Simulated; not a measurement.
Structural relaxation of antifluorite-type Li2O, size series (324 atoms). The cell holds 324 atoms: 108 O and 216 Li. Its edges and angles: a = 13.830 Å, b = 13.830 Å, c = 13.830 Å, α = 90.0°, β = 90.0°, γ = 90.0°. It derives from Li2O (fluorite-type), repeated 3×3×3. fluorite-type Li2O (a = 4.61 A), 3 x 3 x 3 conventional cells; every coordinate displaced by a Gaussian of 0.03 A; then relaxed. The calculation used Kohn-Sham DFT, LDA, PAW (set soft_2), plane waves, with cutoff 420 eV, 1×1×1 k-mesh, Gaussian occupations, smearing width 0.025 eV in one of its runs. The energy change in the relaxation is -8.416 meV/atom. The r.m.s. displacement is 0.05 Å and the largest displacement is 0.129 Å. The free energy per atom is -320.6280 eV/atom and the density is 2.026 g/cm³. The pressure is -6.191 GPa. The r.m.s. force component is 0.00223 eV/Å. The spacing of highest filled and lowest empty level is 4.823 eV and the wall time of the 3 DFT runs is 12 min. It took 3 runs, 12 min in all on 4 threads of Arm Neoverse V1, shared host (the runs of this entry). Relaxation lowers the energy by 8.42 meV/atom and moves atoms by 0.05 Å r.m.s.; the r.m.s. force component goes from 0.22 to 0.0022 eV/Å, the pressure goes from -5.9 to -6.2 GPa, and the gap from 4.72 to 4.82 eV. By the final cutoffs no bond was broken or made. The r.m.s. move is of the size of the random displacements put into the start (0.052 Å r.m.s. in three dimensions). First to last step the energy falls by 2.727 eV; the largest move, 0.13 Å, is that of Li269. One k-point samples the zone, so gaps and level spacings can miss the band edges. The program's warnings: gemm arenas ram narrowed.

[Hosts, paths, dates, database ids (printed as entryN), source tags and the programs' standing remarks are cut or masked in the printed files.]
